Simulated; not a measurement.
# The MXene Nb2C1: bands and core levels, part 2 of 2

What would XPS and angle-resolved spectra of the MXene Nb2C1 look like?

DFT, PBE, plane-wave PAW, default files, scalar-relativistic (the session's first sound run).

So far, work function, upper face (eV): step 2 (relaxation) 4.53.

**3. Bands by layer (continued)**

Window up to 1.4 eV. Shell moments, by row:

| element | shell | occupied states an atom | centre of occupied part (eV) | rms width of occupied part (eV) | centre up to the window's top (eV) | rms width up to the window's top (eV) |
| --- | --- | --- | --- | --- | --- | --- |
| Nb | 5s | 0.6753 | -4.063 | 4.174 | -3.257 | 4.215 |
| Nb | 5p* | 0.2112 | -4.446 | 3.985 | -3.466 | 4.091 |
| Nb | 4d | 4.001 | -2.91 | 2.781 | -1.916 | 2.895 |
| C | 2s | 1.209 | -10.34 | 2.805 | -9.988 | 3.349 |
| C | 2p | 3.023 | -4.472 | 1.025 | -4.215 | 1.508 |

The spectra weight each projected shell by its atomic cross section (Dirac–Hartree–Slater) and angular factor, for linear light with the analyser at 0° from the polarisation. Broadening, on top of any smearing of the DOS itself: a Gaussian of 0.3 eV and a Lorentzian of 0.05 eV plus 0.03 times the binding energy (full widths), Fermi edge at 300 K. Each atom is damped by exp[−depth/(λ cos θ)], θ = 0° from the normal, λ from the universal curve. Curves are cut 10 eV under the photon energy, above any shell that the free atom's threshold puts out of reach, or at the lower edge of the window: 11.2 eV at 21.2 eV, 13.7 eV at 100 eV, 13.7 eV at 1486.7 eV and 13.7 eV at 8047.8 eV. A star in tables and legends marks shells that hold the states left over by the projection (1.2 % of the filled ones), a stand-in for orbitals that the files don't project on. Dipole terms alone, which is rough above 3 keV; no background, satellites or final-state effects.

How the area divides among the shells (%):

```
 shell  21.2 eV  100 eV  1486.7 eV  8047.8 eV
 Nb 5s      0.1     4.2        6.0       46.8
Nb 5p*      0.1     0.1        0.6        1.7
 Nb 4d     73.6     3.7       84.8       39.6
  C 2s      1.8    48.7        8.4       11.9
  C 2p     24.5    43.4        0.3        0.1
```

Regions along c: top from 10.4 to 13.9 Å, middle from 8.1 to 9.3 Å.

States with weight above 0.08 nearest the zero at K of the zone, within the window kept, -6.2 to 1.2 eV (levels that the program groups as degenerate share a row):

| E (eV) | weight, total | weight, top | weight, middle |
| --- | --- | --- | --- |
| -4.98 | 2.00 | 0.08 | 1.31 |
| -3.77 | 1.00 | 0.03 | 0.32 |
| -1.02 | 1.00 | 0.17 | 0.13 |
| -0.85 | 2.00 | 0.25 | 0.23 |
| 0.48 | 1.00 | 0.23 | 0.11 |

States with weight above 0.08 nearest the zero at Γ of the zone, within the window kept, -6.2 to 1.2 eV (levels that the program groups as degenerate share a row):

```csv
E (eV),"weight, total","weight, top","weight, middle"
-6.24,1.00,0.06,0.25
-4.09,2.00,0.04,1.08
-1.02,1.00,0.23,0.14
-0.53,1.00,0.41,0.07
-0.50,1.00,0.30,0.17
-0.29,2.00,0.11,0.34
```

States with weight above 0.08 nearest the zero at M of the zone, within the window kept, -6.2 to 1.2 eV (levels that the program groups as degenerate share a row):

```
E (eV)  weight, total  weight, top  weight, middle
 -5.84           1.00         0.04            0.54
 -4.15           1.00         0.04            0.38
 -3.98           1.00         0.04            0.65
 -3.05           1.00         0.07            0.24
  0.22           1.00         0.26            0.08
  0.23           1.00         0.27            0.07
```

The largest force component on a free atom is 0.005 eV/Å, so the atoms are at rest for these settings too. At the Fermi level the DOS is 11.14 states/eV a cell, and on the broadened curves Nb 4d holds 75 % of the total there.

**4. With spin–orbit coupling**

This step: DFT, PBE, plane-wave PAW, default files, with spin-orbit coupling.

Spin–orbit coupling splits and shifts levels of heavy atoms, so the bands are solved again with spinors.

The input, input.yaml:

```yaml
crystal:
  lattice:
    - [6.2368488777, 0.0, 0.0]
    - [-3.1184244388, 5.4012695676, 0.0]
    - [0.0, 0.0, 17.4]
  atoms:
    - { symbol: Nb, position: [0.3333333333, 0.6666666667, 0.5681783911] }
    - { symbol: Nb, position: [0.3333333333, 0.1666666667, 0.5681783911] }
    - { symbol: Nb, position: [0.8333333333, 0.6666666667, 0.5681783911] }
    - { symbol: Nb, position: [0.8333333333, 0.1666666667, 0.5681783911] }
    - { symbol: C, position: [0.1666666667, 0.3333333333, 0.5] }
    - { symbol: C, position: [0.1666666667, 0.8333333333, 0.5] }
    - { symbol: C, position: [0.6666666667, 0.3333333333, 0.5] }
    - { symbol: C, position: [0.6666666667, 0.8333333333, 0.5] }
    - { symbol: Nb, position: [0.0, 0.0, 0.4318216089] }
    - { symbol: Nb, position: [0.0, 0.5, 0.4318216089] }
    - { symbol: Nb, position: [0.5, 0.0, 0.4318216089] }
    - { symbol: Nb, position: [0.5, 0.5, 0.4318216089] }
kpoints:
  mp_grid: { grid: [6, 6, 1] }
  band_path:
    path:
      - [0.3333333333333, 0.3333333333333, 0.0]
      - [0.0, 0.0, 0.0]
      - [0.5, 0.0, 0.0]
      - [0.3333333333333, 0.3333333333333, 0.0]
    npoints: 20
scf:
  occupations: { method: fermi_dirac, width: 0.05 }
  n_extra_bands: 24
hamiltonian:
  xc: pbe
  pseudopotentials: { kind: paw_fr }
output:
  forces: true
  write_potential: true
  volumetric_format: []
  fatbands: true
magnetization:
  noncollinear: true
  spin_orbit: true
```

On the command line:

```bash
$ dft run input.yaml --threads 4 --pin off --max-ram 14336MiB --backend cpu --events-out ev --progress --plain --runs-dir out
```

Run time: 19 min. Hardware: 4 threads of Arm Neoverse V1, shared host; peak memory 7.1 GiB.

This step gave:

| Item | Value |
| --- | --- |
| free energy | -37426.2639 eV |
| energy at zero smearing | -37426.2174 eV |
| smearing term TS | 0.09299 eV |
| Fermi energy | 1.914 eV |
| work function, upper face | 4.534 eV |
| work function, lower face | 4.534 eV |

The electronic bands at the labelled points (eV, zero at the Fermi level; # counts the bands kept):

```
  point    #31    #32    #33    #34    #35    #36    #37    #38
      K  -0.26  -0.26  -0.13  -0.13  -0.13  -0.13  -0.13  -0.13
halfway  -0.15  -0.15  -0.10  -0.10   0.12   0.12   0.89   0.89
      Γ   0.23   0.23   0.23   0.23   0.23   0.23   1.31   1.31
halfway  -0.11  -0.11  -0.11  -0.11   0.01   0.01   1.06   1.06
      M  -0.49  -0.49   0.55   0.55   0.55   0.55   0.62   0.62
halfway  -0.38  -0.38   0.28   0.28   0.40   0.40   0.40   0.40
      K  -0.26  -0.26  -0.13  -0.13  -0.13  -0.13  -0.13  -0.13
```

The two runs compared:

```
                      quantity  this run  base run  difference
work function, upper face (eV)    4.5335    4.5316     0.00190
work function, lower face (eV)    4.5335    4.5316     0.00190
```

Of the bands kept, 14 cross the Fermi level on this path (spinor bands, one electron each).

**5. Core levels by total-energy differences**

This step: DFT, PBE, plane-wave PAW, default files, scalar-relativistic.

One site of each element is chosen, so the run gives levels and no shifts between sites. Each chosen atom gets a core hole in a self-consistent pass of its own.

input.yaml, as its differences from that of step 4:

```diff
@@ -20,15 +20,8 @@
   mp_grid: { grid: [6, 6, 1] }
-  band_path:
-    path:
-      - [0.3333333333333, 0.3333333333333, 0.0]
-      - [0.0, 0.0, 0.0]
-      - [0.5, 0.0, 0.0]
-      - [0.3333333333333, 0.3333333333333, 0.0]
-    npoints: 20
 scf:
   occupations: { method: fermi_dirac, width: 0.05 }
-  n_extra_bands: 24
+  n_extra_bands: 11
 hamiltonian:
   xc: pbe
-  pseudopotentials: { kind: paw_fr }
+  pseudopotentials: { kind: paw }
 output:
@@ -37,5 +30,5 @@
   volumetric_format: []
-  fatbands: true
-magnetization:
-  noncollinear: true
-  spin_orbit: true
+  core_levels:
+    shells: { C: "1s", Nb: "3d" }
+    counted_from: fermi_level
+    add_spin: false
```

Run time: 25 s. Hardware: 4 threads; peak memory 1.4 GiB.

This step gave:

```yaml
free_energy: -37418.2413 eV
energy_at_zero_smearing: -37418.1953 eV
smearing_term_ts: 0.09211 eV
fermi_energy: 1.916 eV
work_function_upper_face: 4.532 eV
work_function_lower_face: 4.532 eV
```

Levels are total-energy differences with one electron taken from the core. The electron goes to the Fermi level, so the difference is a binding energy from E_F. The hole's nearest image is 6.2 Å away, and the holes carry no spin, so absolute levels are rough.

```
atom   region  shell  level (eV)  shift (eV)     j lines (eV)  doubts
 Nb1  layer 1     3d      202.20           -  203.85 / 201.09       -
  C5  layer 2     1s      282.55           -                -       -
```

Levels of p, d and f shells are means over their two j lines, weighted by degeneracy; the splitting comes from the atom's own solve. 

**6. Density and potential on the grid**

The density, the localisation function and the potential are written on the grid, to look at the bonding.

input.yaml, as its differences from that of step 5:

```diff
@@ -28,7 +28,5 @@
   forces: true
+  write_density: true
   write_potential: true
-  volumetric_format: []
-  core_levels:
-    shells: { C: "1s", Nb: "3d" }
-    counted_from: fermi_level
-    add_spin: false
+  elf: true
+  volumetric_format: npy
```

Elapsed: 6 s, on 4 threads; peak memory 1.3 GiB.

Electrostatic potential energy in the ca plane at fractional y = 0.000, with atoms of Nb within 0.2 Å of it. With pseudopotentials it is smooth inside the atoms' cores, unlike the true potential.

Values in eV, 8 rows by 16 columns, each cell a mean:
```
  6   6   6   6   6   2 -28 -28   1   2   5   6   6   6   6   6
  6   6   6   6   6   5  -1  -2  -5 -10   3   6   6   6   6   6
  6   6   6   6   6   5  -6  -6  -3  -7   4   6   6   6   6   6
  6   6   6   6   6   2 -32 -32   1   3   6   6   6   6   6   6
  6   6   6   6   6   2 -28 -28   1   2   5   6   6   6   6   6
  6   6   6   6   6   5  -1  -2  -5 -10   3   6   6   6   6   6
  6   6   6   6   6   5  -6  -6  -3  -7   4   6   6   6   6   6
  6   6   6   6   6   2 -32 -32   1   3   6   6   6   6   6   6
```
Columns run along c (17.4 Å; values clipped at the 3rd and 97th percentile), rows up along a (6.2 Å). Atoms in or near the plane, at fractional coordinates: Nb at (0.43, 0.00), Nb at (0.43, 0.50).

ELF in the ca plane at fractional y = 0.000, with atoms of Nb within 0.2 Å of it. It is the smooth field of the valence electrons, not physical close to the nuclei.

Ten even steps from '0' (0.00) to '9' (0.73), each cell a mean:
```
00000000000000002997942445789864200000000000
00000000000001111588534322345542100000000000
00000000000012343333367433222321000000000000
00000000000123566543588445311221000000000000
00000000000012443333367433322221000000000000
00000000000001111488534322345542100000000000
00000000000000002997943445788864200000000000
00000000000000003974952446899874200000000000
00000000000000002799833433567753100000000000
00000000000011222355346422233432100000000000
00000000000023555433588434321221000000000000
00000000000023555433588434321221000000000000
00000000000012222344346422233432100000000000
00000000000000001799833433567753100000000000
00000000000000003974952446899864200000000000
```
Columns run along c (17.4 Å), rows up along a (6.2 Å). Atoms in or near the plane, at fractional coordinates: Nb at (0.43, 0.00), Nb at (0.43, 0.50).

Valence density in the ca plane at fractional y = 0.000, with atoms of Nb within 0.2 Å of it. It is the smooth field of the valence electrons, not physical close to the nuclei.

Ten steps, logarithmic in the rise over the least value, from '0' (0.0 e/Å³) to '9' (4.9 e/Å³), each cell a mean:
```
00000000000000014899964333322100000000000000
00000000000000013578754444322100000000000000
00000000000000012344455555431100000000000000
00000000000000012334455566532100000000000000
00000000000000012344455555431100000000000000
00000000000000013578754444322100000000000000
00000000000000014899964333322100000000000000
00000000000000014899964333322100000000000000
00000000000000013799854333322100000000000000
00000000000000012466554444431100000000000000
00000000000000012334455566531100000000000000
00000000000000012334455566532100000000000000
00000000000000012466554444431100000000000000
00000000000000013799854333322100000000000000
00000000000000014899964333322100000000000000
```
Columns run along c (17.4 Å), rows up along a (6.2 Å). Atoms in or near the plane, at fractional coordinates: Nb at (0.43, 0.00), Nb at (0.43, 0.50).

**7. Constant-energy maps**

Analysers record intensity over the zone at fixed energy, so the same weights are taken on a square grid of wave vectors.

input.yaml, as its differences from that of step 6:

```diff
@@ -22,3 +22,3 @@
   occupations: { method: fermi_dirac, width: 0.05 }
-  n_extra_bands: 11
+  n_extra_bands: 12
 hamiltonian:
@@ -28,5 +28,20 @@
   forces: true
-  write_density: true
   write_potential: true
-  elf: true
-  volumetric_format: npy
+  volumetric_format: []
+  eigenstates:
+    kpoints:
+      - [-0.422432, 0.4793538, 0.0]
+      - [-0.2801888, 0.4082322, 0.0]
+      - [-0.1379456, 0.3371106, 0.0]
+      - [0.0042976, 0.265989, 0.0]
+      - [0.1465408, 0.1948672, 0.0]
+      - [0.288784, 0.1237456, 0.0]
+      # [... 113 more points ...]
+      - [-0.1422432, 0.0711216, 0.0]
+      - [0.0, 0.0, 0.0]
+    e_range: [-3.0, 1.5]
+    unfold:
+      supercell_matrix: [[2, 0, 0], [0, 2, 0], [0, 0, 1]]
+      layers:
+        axis: 3
+        edges: [0.201936, 0.403086, 0.465517, 0.534483, 0.596913, 0.798063]
```

Run time: 73 s. Hardware: 4 threads; peak memory 2.8 GiB.

A(k, E = +0.00 eV), top over kx and ky. Zero: Fermi level; centre [0, 0, 0]; axes [1, 0, 0], [0, 1, 0].

Ten even steps from '0' (0.04 eV⁻¹) to '9' (1.44 eV⁻¹):
```
000110000010000011000
000000002959200000000
340000005313500000043
000000001898100000000
000320000000000023000
008381000000000183800
015171013000310171510
018560002111200065810
002200003333300002200
000000015111510000000
000003343101343300000
000000015111510000000
002200003333300002200
018560002111200065810
015171013000310171510
008381000000000183800
000320000000000023000
000000001898100000000
340000005313500000043
000000002959200000000
000110000010000011000
```
Columns: kx (Å⁻¹) from -1.43 to 1.43; rows upwards: ky (Å⁻¹) from -1.43 to 1.43.

A(k, E = -0.50 eV), top over kx and ky. Zero: Fermi level; centre [0, 0, 0]; axes [1, 0, 0], [0, 1, 0].

Ten even steps from '0' (0.03 eV⁻¹) to '9' (2.22 eV⁻¹):
```
132002221111122200231
031121110000011121130
401220030000030022104
021122210000012221120
131002221333122200131
240000102131201000042
300000322000223000003
100004201010102400001
220023101323101320022
112112003232300211211
002210313393313012200
112112003232300211211
220023101323101320022
100004201010102400001
300000322000223000003
240000102131201000042
131002221333122200131
021122210000012221120
401220030000030022104
031121110000011121130
132002221111122200231
```
Columns: kx (Å⁻¹) from -1.43 to 1.43; rows upwards: ky (Å⁻¹) from -1.43 to 1.43.

Levels are drawn here with a half width of 0.1 eV, so heights of A(k,E) don't compare between steps with other widths.

In the map at +0.00 eV the intensity peaks 1.30 Å⁻¹ from the map's centre (the map runs past the first zone), and 21 % of the points pass 30 % of that peak; the grid step of 0.14 Å⁻¹ is coarse against sharp contours.

**8. Spin texture**

This step: DFT, PBE, plane-wave PAW, default files, with spin-orbit coupling.

Spinor states on a small grid round the zone centre. With an inversion centre and no moments every level is a pair of opposite spins, so no net spin is expected.

The input, input.yaml:

```yaml
crystal:
  lattice:
    - [6.2368488777, 0.0, 0.0]
    - [-3.1184244388, 5.4012695676, 0.0]
    - [0.0, 0.0, 17.4]
  atoms:
    - { symbol: Nb, position: [0.3333333333, 0.6666666667, 0.5681783911] }
    - { symbol: Nb, position: [0.3333333333, 0.1666666667, 0.5681783911] }
    - { symbol: Nb, position: [0.8333333333, 0.6666666667, 0.5681783911] }
    - { symbol: Nb, position: [0.8333333333, 0.1666666667, 0.5681783911] }
    - { symbol: C, position: [0.1666666667, 0.3333333333, 0.5] }
    - { symbol: C, position: [0.1666666667, 0.8333333333, 0.5] }
    - { symbol: C, position: [0.6666666667, 0.3333333333, 0.5] }
    - { symbol: C, position: [0.6666666667, 0.8333333333, 0.5] }
    - { symbol: Nb, position: [0.0, 0.0, 0.4318216089] }
    - { symbol: Nb, position: [0.0, 0.5, 0.4318216089] }
    - { symbol: Nb, position: [0.5, 0.0, 0.4318216089] }
    - { symbol: Nb, position: [0.5, 0.5, 0.4318216089] }
kpoints:
  mp_grid: { grid: [6, 6, 1] }
  band_path:
    path:
      - [-0.3970501, -0.1453304, 0.0]
      - [-0.2977876, -0.1949617, 0.0]
      - [-0.1985251, -0.244593, 0.0]
      - [-0.0992625, -0.2942242, 0.0]
      - [0.0, -0.3438555, 0.0]
      - [0.0992625, -0.3934868, 0.0]
      # [... 73 more points ...]
      - [0.2977876, 0.1949617, 0.0]
      - [0.3970501, 0.1453304, 0.0]
    npoints: 1
scf:
  occupations: { method: fermi_dirac, width: 0.05 }
  n_extra_bands: 24
hamiltonian:
  xc: pbe
  pseudopotentials: { kind: paw_fr }
output:
  forces: true
  write_potential: true
  volumetric_format: []
  fatbands: true
magnetization:
  noncollinear: true
  spin_orbit: true
```

It took 26 min on 4 threads; peak memory 8.5 GiB; 1.8 h of CPU time.

Numbers from this step:

| Property | Result |
| --- | --- |
| free energy | -37426.2639 eV |
| energy at zero smearing | -37426.2174 eV |
| smearing term TS | 0.09299 eV |
| Fermi energy | 1.914 eV |
| work function, upper face | 4.534 eV |
| work function, lower face | 4.534 eV |

The spin that the program lists for each member of a degenerate pair is arbitrary, and the pair's sum vanishes, so no texture is drawn.

**9. Other settings**

This step: DFT, PBE, plane-wave PAW, default files, scalar-relativistic; changed: scf.occupations.method = "cold", scf.occupations.width = 0.005, scf.eigensolver.kind = "davidson", basis.precision = "f64".

Some settings are changed to see whether the read-outs move.

input.yaml, as its differences from that of step 8:

```diff
@@ -20,20 +20,9 @@
   mp_grid: { grid: [6, 6, 1] }
-  band_path:
-    path:
-      - [-0.3970501, -0.1453304, 0.0]
-      - [-0.2977876, -0.1949617, 0.0]
-      - [-0.1985251, -0.244593, 0.0]
-      - [-0.0992625, -0.2942242, 0.0]
-      - [0.0, -0.3438555, 0.0]
-      - [0.0992625, -0.3934868, 0.0]
-      # [... 73 more points ...]
-      - [0.2977876, 0.1949617, 0.0]
-      - [0.3970501, 0.1453304, 0.0]
-    npoints: 1
 scf:
-  occupations: { method: fermi_dirac, width: 0.05 }
-  n_extra_bands: 24
+  occupations: { method: cold, width: 0.005 }
+  n_extra_bands: 12
+  eigensolver: { kind: davidson }
 hamiltonian:
   xc: pbe
-  pseudopotentials: { kind: paw_fr }
+  pseudopotentials: { kind: paw }
 output:
@@ -42,5 +31,8 @@
   volumetric_format: []
-  fatbands: true
-magnetization:
-  noncollinear: true
-  spin_orbit: true
+  dos:
+    projected: true
+    de: 0.05
+    e_range: [-30, 12]
+    method: { smearing: { sigma: 0.15, scheme: gaussian } }
+basis:
+  precision: f64
```

Elapsed: 10 s, on 4 threads; peak memory 1.3 GiB.

Numbers from this step:

* free energy: -37418.1892 eV
* energy at zero smearing: -37418.1890 eV
* smearing term TS: 5.35e-4 eV
* Fermi energy: 1.932 eV
* share of occupied states in no projected shell: 0.0124 of the occupied states in the window
* DOS at the Fermi level: 11.15 states/eV/cell
* work function, upper face: 4.513 eV
* work function, lower face: 4.513 eV

Side by side:

```csv
quantity,this run,base run,difference
"work function, upper face (eV)",4.5129,4.5316,-0.0187
"work function, lower face (eV)",4.5129,4.5316,-0.0187
DOS at the Fermi level (states/eV/cell),11.148,11.143,0.00440
```

The work function move by 0.02 eV at most against the base run, so this change doesn't matter for them.

**10. Results**

| Quantity | Value |
| --- | --- |
| work function | 4.53 eV |
| Nb 4d centre of the filled part above −10 eV, from the plotted curve, layer 1 | -2.40 eV |
| Nb 4d centre of the filled part above −10 eV, from the plotted curve, layer 3 | -2.40 eV |

What this shows: The Fermi level of the MXene Nb2C1 lies 4.53 eV below the vacuum. At 21.2 eV the valence spectrum has its highest listed peaks within 10.8 eV at 0.5 eV (Nb 4d), 1.6 eV (Nb 4d), 2.1 eV (Nb 4d), 4.1 eV (Nb 4d) and 5.3 eV (Nb 4d). At 1486.7 eV the valence spectrum has its highest listed peaks within 13 eV at 0.5 eV (Nb 4d), 1.6 eV (Nb 4d), 2.1 eV (Nb 4d), 4.1 eV (Nb 4d) and 11.1 eV (C 2s). The shell named is the one with most of the intensity, cross sections included, not always the one with most states there. In the main run, from 1486.7 eV towards hard X-rays the Nb 5s share grows by 41 points, as its cross section falls more slowly with photon energy than those of the shells it gains on. With spin-orbit coupling on, the work function stays within 0.02 eV.

[Logs are printed without paths, hosts, clocks, repeated set-up lines and the standing remarks that a program may print on its own settings, such as how far it seeks lower states.]

[Hosts, paths, dates, database ids (printed as entryN), source tags and the programs' standing remarks are cut or masked in the printed files.]

[Maps of the electrostatic potential energy from the program leave out the sawtooth potential of an applied field or a dipole correction, so their vacuum need not be flat; work functions include it.]
